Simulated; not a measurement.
## BiTeBr (2H monolayer (Janus)): the gap up the ladder of methods

Wanted: a ladder of band gaps for BiTeBr (2H monolayer (Janus)), from density functionals to G0W0.

Calculated with an electronic-structure code; density functionals, hybrids and G0W0, plane waves, PAW.

**1. Set-up**

The cell holds 3 atoms: 1 Bi, 1 Te and 1 Br. Cell: a = 4.228 Å, b = 4.228 Å, c = 30.900 Å, α = 90.0°, β = 90.0°, γ = 120.0°. Vacuum lies along c.

The structure was relaxed with PBE. In the band run's own cell and settings the largest force is 0.13 eV/Å. The runs that relaxed it are not among those shown. Spin-orbit coupling is left out unless a step names it. The default PAW set here is soft_2. Its files were made with PBE. The Coulomb interaction is cut off across the vacuum.

**2. PBE on the 6×6×1 mesh**

Levels along a band path and on the mesh show where this functional puts the band edges.

This step: DFT, PBE, plane waves, PAW.

Contents of input.yaml:

```yaml
crystal:
  lattice:
    - [4.2283714997, 0.0, 0.0]
    - [-2.1141857498, 3.6618771354, 0.0]
    - [0.0, 0.0, 30.9]
  atoms:
    - { symbol: Bi, position: [0.3333333333, 0.6666666667, 0.5025204869] }
    - { symbol: Te, position: [0.6666666667, 0.3333333333, 0.5623106309] }
    - { symbol: Br, position: [0.6666666667, 0.3333333333, 0.4376893691] }
  periodic: [true, true, false]
kpoints:
  mp_grid: { grid: [6, 6, 1] }
  band_path:
    path:
      - [0, 0, 0]
      - [0.5, 0, 0]
      - [0.3333333333333, 0.3333333333333, 0]
      - [0, 0, 0]
    npoints: 10
hamiltonian:
  xc: pbe
scf:
  occupations: { method: fermi_dirac, width: 0.02 }
  n_extra_bands: 5
output:
  eigenvalues: true
  forces: true
  stress: true
  write_density: true
  write_potential: true
  elf: true
  volumetric_format: npy
```

On the command line:

```sh
> dft run input.yaml --threads 8 --pin off --max-ram 13824MiB --backend cpu --events-out ev --progress --plain --runs-dir out
```

Numbers of over 12 decimals in the logs are rounded to 6 here.

The log of the run:

```text
scf.n_extra_bands = 5 over 19 filled bands (N_el = 38.0): the run solves 24 bands
Engine: dft, aarch64-unknown-linux-gnu
Pseudopotentials: kind: paw
Pseudopotential: Bi, paw, valence charge 15, recommended cutoff 420 eV (normal), Bi.paw
Pseudopotential: Te, paw, valence charge 16, recommended cutoff 420 eV (normal), Te.paw
Pseudopotential: Br, paw, valence charge 7, recommended cutoff 420 eV (normal), Br.paw
Functional definition: PBE
  parameter kappa = 0.804
  parameter beta = 0.066725
  exchange = pbe_x(kappa = kappa, mu = beta*pi^2/3)
  correlation = pbe_c(beta = beta)
Crystal: 3 atoms, lattice volume = 478.449 Å³
Basis set: ecut = 420 eV, 9301 PW (Γ), exchange–correlation on 60×60×432 points (8 copies of the dense FFT grid, shifted against one another)
Bands: 24, of which v1, the nominal top of the filled ones, is band 19 counted from 1 (18 counted from 0)
Symmetry: 6 space group operations
Space group: P3m1 (ITA 156), of the structure as read, at distance tolerance 7.8e-5 Å
k-points: 7 of 36 (time reversal used)
Non-local potential: Bi, projectors of the file, l = 0: 2, l = 1: 2, l = 2: 2, l = 3: 2
Non-local potential: Te, projectors of the file, l = 0: 2, l = 1: 2, l = 2: 2, l = 3: 2
Non-local potential: Br, projectors of the file, l = 0: 2, l = 1: 2, l = 2: 2
PAW form: soft (Blöchl's): semilocal exchange-correlation on the pseudo side does not see the compensation charge
PAW one-centre angular grid: Bi, 590 points (default); XC on 64 Gauss nodes
PAW one-centre angular grid: Te, 590 points (default); XC on 64 Gauss nodes
PAW one-centre angular grid: Br, 110 points (default); XC on 64 Gauss nodes
Initial density: superposition of atomic densities (neutral atoms: chi_scale 0, normalization atom), corrected by the library's trained network
Initial wavefunctions: pseudopotential atomic-orbital guess
Functional: x = pbe(κ = 0.804, μ = 0.219515), c = pbe(β = 0.066725)
SCF iter   1: F=—  HF=-22160.835605 eV  |F-HF|=—  |Δ(HF+E_count)|=         —  Δρ=1.27e-3  dr2=1.03e-1  ethr=1.77e-3  ⟨swp⟩=17.1  Hψ=1415  notcnv=0
preconditioner: auto → Resta (q_TF=auto, 1.789 Å⁻¹)  ε∞=1.6  [insulator: Δε(μ)=1.874 eV  Ē_g=9.007 eV  σ=0.020 eV  W_gap=1.00  n_scr=46 (ndim 8)  ℏωp=7.2 eV  f_vac=0.751  D(μ)=0.00/eV (n_scr^D=0)  ε∞_Penn≈1.6  vacuum switching on, ρ_ref=5.9e-3 e/Å³]
SCF iter   2: F=—  HF=-22160.899552 eV  |F-HF|=—  |Δ(HF+E_count)|=   6.39e-2  Δρ=3.56e-3  dr2=8.81e-1  ethr=2.72e-4  ⟨swp⟩=5.3  Hψ=441  notcnv=0  defer=7  recentre
SCF iter   3: F=—  HF=-22160.829213 eV  |F-HF|=—  |Δ(HF+E_count)|=   7.03e-2  Δρ=5.50e-4  dr2=4.85e-3  ethr=2.72e-4  ⟨swp⟩=4.3  Hψ=254  notcnv=0  defer=7
SCF iter   4: F=—  HF=-22160.831160 eV  |F-HF|=—  |Δ(HF+E_count)|=   1.95e-3  Δρ=3.09e-4  dr2=1.77e-3  ethr=1.28e-5  ⟨swp⟩=5.6  Hψ=479  notcnv=0  defer=7
SCF iter   5: F=—  HF=-22160.831157 eV  |F-HF|=—  |Δ(HF+E_count)|=   2.96e-6  Δρ=1.41e-4  dr2=1.17e-4  ethr=4.66e-6  ⟨swp⟩=3.0  Hψ=224  notcnv=0  defer=7
SCF iter   6: F=—  HF=-22160.831232 eV  |F-HF|=—  |Δ(HF+E_count)|=   7.48e-5  Δρ=2.61e-5  dr2=7.60e-6  ethr=3.09e-7  ⟨swp⟩=3.0  Hψ=389  notcnv=0  defer=7
SCF iter   7: F=—  HF=-22160.831161 eV  |F-HF|=—  |Δ(HF+E_count)|=   7.12e-5  Δρ=1.05e-5  dr2=1.26e-6  ethr=2.00e-8  ⟨swp⟩=3.0  Hψ=342  notcnv=0  defer=7
SCF iter   8: F=-22160.831161 eV  HF=-22160.831161 eV  |F-HF|=5.57e-9  |Δ(HF+E_count)|=   7.25e-9  Δρ=2.81e-6  dr2=8.14e-8  ethr=2.63e-10  ⟨swp⟩=25.4  Hψ=2074  notcnv=0
SCF 1 converged in 8 iterations: F = -22160.831161 eV  dr2 = 8.14e-8
[...]
NSCF: frozen V_eff on 31 k-points
WARN: The output density's exchange-correlation potential varies sharply where the density is thin. Do not read a vacuum level from v_tot or v_xc, or from such a field of the output density. On a cell that repeats whose density bears no net charge and no dipole along the vacuum's axis use v_es (v_loc + v_h of the components); under efield.dipole_correction with no amplitude use v_es + v_field, which holds any externa [...]
SCF converged after 8 iterations
Free energy (F): -22160.831161 eV
Harris-Foulkes:  -22160.831161 eV  (|F-HF|=5.57e-9)
Internal energy: -22160.831161 eV  (E = F + TS)
E sigma→0 (E₀):  -22160.831161 eV
Fermi energy:    -5.318523 eV
--- Per-component energies (eV) ---
  E_band       = -905.969867
  E_kinetic    = 613.022423
  E_local      = -53806.905822  (includes V_loc(G=0)·N_el)
  E_nonlocal   = 321.407926
  E_hartree    = 26497.194890
  E_xc         = -539.231927
  E_vxc        = -350.509621  (∫ρ·V_xc dr)
  E_paw        = -17571.658430  (= ΣΔE_a)
  E_vpaw       = -677.390937  (= ΣTr[D̂ρ^β])
  E_aug_tail   = -0.000631  (compensation charges beyond the density's cutoff)
  E_ewald      = 22325.340409
  E_smearing   = -0.000000  (= −TS)
  E_closure    = 0.000000  (closes the sum)
  Σ components = -22160.831161   (vs F -22160.831161, Δ=0.00e0)
--- Forces (eV/Å), atoms counted from 1 ---
  atom   1  Bi     0.00000000     0.00000000    -0.00613208
  atom   2  Te    -0.00000000    -0.00000000     0.00436199
  atom   3  Br    -0.00000000    -0.00000000     0.00173313
  max |Σ_I F_I| component: 3.70e-5 eV/Å
--- 2D stress c σ (N/m, compression-positive) ---
        0.007510      -0.000000       0.000000
       -0.000000       0.007510       0.000000
        0.000000       0.000000       0.000000
  P = ½ c Tr σ = 0.0075 N/m
--- Band table (eV; the first three rows and the last of 7) ---
  k-point 0: bands = [... 15 lower, -7.3929, -6.9202, -6.2479, -6.2479, -4.0036, -3.7694, -3.7694, -1.1000, ... 1 higher]
  k-point 1: bands = [... 15 lower, -7.6350, -7.0849, -6.5112, -6.4435, -4.1673, -3.4178, -3.1017, -0.8055, ... 1 higher]
  k-point 2: bands = [... 15 lower, -8.0804, -7.2167, -6.8371, -6.8095, -4.2413, -3.0929, -3.0381, -0.3314, ... 1 higher]
  k-point 6: bands = [... 15 lower, -9.0841, -7.9281, -6.8786, -6.7133, -4.3891, -2.4791, -2.4637, 1.0645, ... 1 higher]
```

Wall time 3.3 s (8 threads of Arm Neoverse V2, shared host); peak memory 0.99 GiB; 23 s of CPU time.

This step gave:

```
filled bands                    : 19
gap                             : 1.859 eV
valence top at                  : Γ
conduction bottom at            : K
least direct gap                : 2.244 eV
cell height                     : 30.90 Å
thickness between outer atoms   : 3.851 Å
ionisation potential (top face) : 5.646 eV
electron affinity (top face)    : 3.787 eV
```

Over mesh and path the gap is 1.859 eV, from k = Γ to k = (0.333, 0.333, 0.000). The least direct gap found is 2.244 eV, at k = Γ. The program's warnings for this run: xc potential rough in thin density.

**3. PBE+SOC on the 6×6×1 mesh**

This run has two-component orbitals with spin-orbit coupling.

This step: DFT, PBE with spin-orbit coupling, plane waves, PAW.

input.yaml, as its differences from that of step 2:

```diff
@@ -22,4 +22,7 @@
 scf:
-  occupations: { method: fermi_dirac, width: 0.02 }
-  n_extra_bands: 5
+  occupations: { method: fixed }
+  n_extra_bands: 10
+magnetization:
+  noncollinear: true
+  spin_orbit: true
 output:
@@ -28,5 +31 @@
   stress: true
-  write_density: true
-  write_potential: true
-  elf: true
-  volumetric_format: npy
```

The log of the run:

```text
[...]
non-collinear run that drives no moment, with spin-orbit: no starting moment large enough to seed its density (crystal.atoms[].spin), no starting occupations that ask for one, no magnetisation constraint and no magnetic field, so the semilocal B_xc is pinned to zero
Crystal: 3 atoms, lattice volume = 478.449 Å³
Basis set: ecut = 420 eV, 9301 PW (Γ), exchange–correlation on 60×60×432 points (8 copies of the dense FFT grid, shifted against one another)
Bands: 48, of which v1, the nominal top of the filled ones, is band 38 counted from 1 (37 counted from 0)
Symmetry: 6 space group operations + 6 with time reversal
[...]
k-points: 7 of 36 (time reversal used)
Projection manifold: j_resolved (fully-relativistic pseudo-atomic orbitals)
[...]
--- Forces (eV/Å), atoms counted from 1 ---
  atom   1  Bi     0.00000000     0.00000000    -0.09683042
  atom   2  Te    -0.00000000     0.00000000     0.12880186
  atom   3  Br    -0.00000000     0.00000000    -0.03193139
  max |Σ_I F_I| component: 4.00e-5 eV/Å
--- 2D stress c σ (N/m, compression-positive) ---
        0.255765       0.000000       0.000000
       -0.000000       0.255765       0.000000
        0.000000       0.000000       0.000000
  P = ½ c Tr σ = 0.2558 N/m
--- Band table (eV; the first three rows and the last of 7) ---
  k-point 0: bands = [... 34 lower, -6.3649, -6.3649, -5.9071, -5.9071, -5.0942, -5.0942, -3.3834, -3.3834, ... 6 higher]
  k-point 1: bands = [... 34 lower, -6.7014, -6.5847, -6.2653, -6.2541, -4.7529, -4.5569, -3.4071, -3.1703, ... 6 higher]
  k-point 2: bands = [... 34 lower, -6.9704, -6.8737, -6.6805, -6.6068, -4.6389, -4.2622, -3.5218, -3.1740, ... 6 higher]
  k-point 6: bands = [... 34 lower, -7.1884, -6.6846, -6.6637, -6.6087, -4.7251, -4.1489, -3.4558, -2.2801, ... 6 higher]
  ° read free of the cell's end (the report's vacuum.weakly_bound_levels)
[key lines of the parts left out:]
SCF converged after 10 iterations
Magnetization: |M| = 0.0000 μB,  M = (+0.0000, +0.0000, +0.0000) μB
Free energy (F): -22205.591886 eV
Fermi energy:    -5.907082 eV
```

Run time: 20 s. Hardware: 8 threads; peak memory 2.6 GiB.

This step gave:

- filled bands: 38
- gap: 0.8129 eV
- valence top at: Γ
- conduction bottom at: Γ
- least direct gap: 0.8129 eV
- cell height: 30.90 Å
- thickness between outer atoms: 3.851 Å
- ionisation potential (top face): 5.240 eV
- electron affinity (top face): 4.427 eV

Over mesh and path the gap is 0.813 eV, direct, at k = Γ. PBE+SOC against PBE: 0.813 − 1.859 = −1.046 eV. Mesh, set of files and cutoff are the same, but the conduction bottom lies at another k point, so this need not be the shift of one pair of states.

**4. HSE06 on the 3×3×1 mesh**

HSE06 mixes in a quarter of exact exchange at short range.

This step: DFT, HSE06, plane waves, PAW.

Contents of input.yaml:

```yaml
crystal:
  lattice:
    - [4.2283714997, 0.0, 0.0]
    - [-2.1141857498, 3.6618771354, 0.0]
    - [0.0, 0.0, 30.9]
  atoms:
    - { symbol: Bi, position: [0.3333333333, 0.6666666667, 0.5025204869] }
    - { symbol: Te, position: [0.6666666667, 0.3333333333, 0.5623106309] }
    - { symbol: Br, position: [0.6666666667, 0.3333333333, 0.4376893691] }
  periodic: [true, true, false]
kpoints:
  mp_grid: { grid: [3, 3, 1] }
  band_path:
    path: [[0.0, 0.0, 0.0], [0.5, 0.0, 0.0], [0.3333333333, 0.3333333333, 0.0]]
    npoints: 1
hamiltonian:
  xc: hse06
scf:
  occupations: { method: fixed }
  n_extra_bands: 5
  convergence: { dr2_threshold: 1.0e-10 }
output:
  eigenvalues: true
```

The log of the run:

```text
[...]
davidson cushion auto → on  (no smearing: the cushion is to keep the highest requested band from converging to the state above it; pin scf.eigensolver.cushion to override)
Crystal: 3 atoms, lattice volume = 478.449 Å³
Basis set: ecut = 420 eV, 9301 PW (Γ)
Bands: 24, of which v1, the nominal top of the filled ones, is band 19 counted from 1 (18 counted from 0)
Symmetry: 6 space group operations
[...]
k-points: 3 of 9 (time reversal used)
[...]
Internal energy: -22170.686802 eV  (E = F + TS)
E sigma→0 (E₀):  -22170.686802 eV
Fermi energy:    -6.770159 eV
[...]
--- Band table (eV) ---
  k-point 0: bands = [... 15 lower, -8.1874, -7.4017, -6.7702, -6.7702, -3.8119, -3.6535, -3.6535, -1.0195, ... 1 higher]
  k-point 1: bands = [... 15 lower, -8.8727, -7.8913, -7.4682, -7.3579, -4.1580, -2.9089, -2.8347, -0.1661, ... 1 higher]
  k-point 2: bands = [... 15 lower, -9.9366, -8.6977, -7.4459, -7.3542, -4.3167, -2.2464, -2.1847, 1.3591, ... 1 higher]
  the weakly bound empty levels are not read free of the cell's end (exact_exchange)
[key lines of the parts left out:]
Free energy (F): -22170.686802 eV
```

The job ended after 20 s (8 threads; peak memory 1.4 GiB; 2 min of CPU time).

This step gave:

- gap: 2.453 eV
- valence top at: Γ
- conduction bottom at: K
- least direct gap: 2.958 eV
- ionisation potential (top face): 6.137 eV
- electron affinity (top face): 3.684 eV
- exact-exchange fraction: 0.25

Over mesh and listed points the gap is 2.453 eV, from k = Γ to k = (0.333, 0.333, 0.000). The least direct gap found is 2.958 eV, at k = Γ. HSE06 against PBE: 2.453 − 1.859 = +0.594 eV. The runs also differ in mesh (6×6×1 and 3×3×1), so how much of this comes from the functional alone is not known.

**5. PBE0 on the 3×3×1 mesh**

PBE0 mixes in a quarter of exact exchange at all distances.

This step: DFT, PBE0, plane waves, PAW.

input.yaml, as its differences from that of step 4:

```diff
@@ -16,3 +16,3 @@
 hamiltonian:
-  xc: hse06
+  xc: pbe0
 scf:
@@ -20,4 +20,7 @@
   n_extra_bands: 5
-  convergence: { dr2_threshold: 1.0e-10 }
 output:
   eigenvalues: true
+  write_density: true
+  write_potential: true
+  elf: true
+  volumetric_format: npy
```

The log of the run:

```text
[...]
Crystal: 3 atoms, lattice volume = 478.449 Å³
Basis set: ecut = 420 eV, 9301 PW (Γ)
Bands: 24, of which v1, the nominal top of the filled ones, is band 19 counted from 1 (18 counted from 0)
Symmetry: 6 space group operations
[...]
k-points: 3 of 9 (time reversal used)
[...]
SCF iter   1: F=—  HF=-22160.771033 eV  |F-HF|=—  |Δ(HF+E_count)|=         —  Δρ=2.11e-3  dr2=2.35e-1  ethr=1.77e-3  ⟨swp⟩=19.0  Hψ=384  notcnv=0
[...]
Internal energy: -22166.633283 eV  (E = F + TS)
E sigma→0 (E₀):  -22166.633283 eV
Fermi energy:    -7.130806 eV
[...]
--- Band table (eV) ---
  k-point 0: bands = [... 15 lower, -8.5662, -7.7532, -7.1308, -7.1308, -3.4851, -3.3268, -3.3268, -0.8122, ... 1 higher]
  k-point 1: bands = [... 15 lower, -9.2646, -8.2612, -7.8352, -7.7163, -3.8370, -2.5671, -2.4953, 0.1159, ... 1 higher]
  k-point 2: bands = [... 15 lower, -10.3402, -9.0767, -7.7987, -7.7210, -3.9911, -1.9005, -1.8354, 1.7020, ... 1 higher]
  the weakly bound empty levels are not read free of the cell's end (exact_exchange)
[key lines of the parts left out:]
Free energy (F): -22166.633283 eV
```

The job ended after 19 s (8 threads; peak memory 1.3 GiB; 2 min of CPU time).

This step gave:

| Item | Value |
| --- | --- |
| gap | 3.140 eV |
| valence top at | Γ |
| conduction bottom at | K |
| least direct gap | 3.646 eV |
| ionisation potential (top face) | 6.491 eV |
| electron affinity (top face) | 3.351 eV |
| exact-exchange fraction | 0.25 |

Over mesh and listed points the gap is 3.140 eV, from k = Γ to k = (0.333, 0.333, 0.000). The least direct gap found is 3.646 eV, at k = Γ. PBE0 against HSE06: 3.140 − 2.453 = +0.687 eV, with the same mesh, files and cutoff, and both edges at the same k points. The program's warnings for this run: xc potential rough in thin density.

**6. G0W0@PBE, 6×6×1 mesh, 636 empty bands, screening to 70 eV**

G0W0 replaces the xc potential by a self-energy built once from the orbitals of the start. Levels are corrected in the window of bands that the input names, at points of the mesh.

This step: G0W0 on PBE, plane waves, PAW.

Contents of input.yaml:

```yaml
crystal:
  lattice:
    - [4.2283714997, 0.0, 0.0]
    - [-2.1141857498, 3.6618771354, 0.0]
    - [0.0, 0.0, 30.9]
  atoms:
    - { symbol: Bi, position: [0.3333333333, 0.6666666667, 0.5025204869] }
    - { symbol: Te, position: [0.6666666667, 0.3333333333, 0.5623106309] }
    - { symbol: Br, position: [0.6666666667, 0.3333333333, 0.4376893691] }
  periodic: [true, true, false]
kpoints:
  mp_grid: { grid: [6, 6, 1] }
hamiltonian:
  xc: pbe
scf:
  occupations: { method: fixed }
  convergence: { dr2_threshold: 1.0e-10 }
gw:
  n_empty_bands: 636
  ecut_chi: 70.0
  qp_bands: [v2, c2]
  qp_kpoints: band_edges
  screening: { model: contour_deformation }
```

The log of the run:

```text
[...]
Crystal: 3 atoms, lattice volume = 478.449 Å³
Basis set: ecut = 420 eV, 9301 PW (Γ)
Bands: 23, of which v1, the nominal top of the filled ones, is band 19 counted from 1 (18 counted from 0)
Symmetry: 6 space group operations
[...]
k-points: 7 of 36 (time reversal used)
[...]
1    21     -3.4179   -10.1636    -3.1851   -13.8483  0.7257    -2.9090    -2.9184  root
[...]
6    18     -6.8786   -16.8791     1.7638   -14.5525  0.7014    -7.4548    -7.4414  root
     6    19     -6.7134   -17.3522     2.1010   -14.6422  0.6958    -7.3388    -7.3224  root
     6    20     -4.3892    -9.0938    -2.7350   -12.2113  0.7390    -4.0026    -4.0067  root
     6    21     -2.4792    -9.9891    -3.4127   -13.9203  0.7096    -1.9475    -1.9607  root
[key lines of the parts left out:]
SCF converged after 11 iterations
Free energy (F): -22160.831266 eV
Fermi energy:    -6.248026 eV
```

Run time: 4.7 min. Hardware: 8 threads; peak memory 11 GiB; 35 min of CPU time.

Numbers from this step:

```yaml
bands_summed: 655
plane_waves_in_the_screening_matrix: 613
g0w0_gap_over_the_corrected_points: 2.768 eV
k_of_the_valence_top: 0, 0, 0
k_of_the_conduction_bottom: 0.3333, 0.3333, 0
starting_gap_on_the_mesh: 1.859 eV
z_at_the_valence_top: 0.7226
z_at_the_conduction_bottom: 0.7390
least_direct_g0w0_gap_over_the_corrected_points: 3.200 eV
```

Over all 7 irreducible mesh points the G0W0 gap is 2.768 eV, from k = Γ to k = (0.333, 0.333, 0.000). The PBE gap of this run on the mesh is 1.859 eV. The two states that bound the G0W0 gap lie that far apart at the start, so the correction of the gap is 2.768 − 1.859 = +0.909 eV.

(Continued in part 2 of 2.)

[Paths, hosts, dates, memory and timing lines, banners, echoed tables and standing remarks are left out of the program output.]

[Logs are printed without paths, hosts, clocks, repeated set-up lines and the standing remarks that a program may print on its own settings, such as how far it seeks lower states.]

[Runs of the session that timed out or met a known fault of the program may be left out.]

[Cells called generated may have been cut or substituted from an entry of the Crystallography Open Database or the Materials Project.]

[Hosts, paths, dates, database ids (printed as entryN), source tags and the programs' standing remarks are cut or masked in the printed files.]
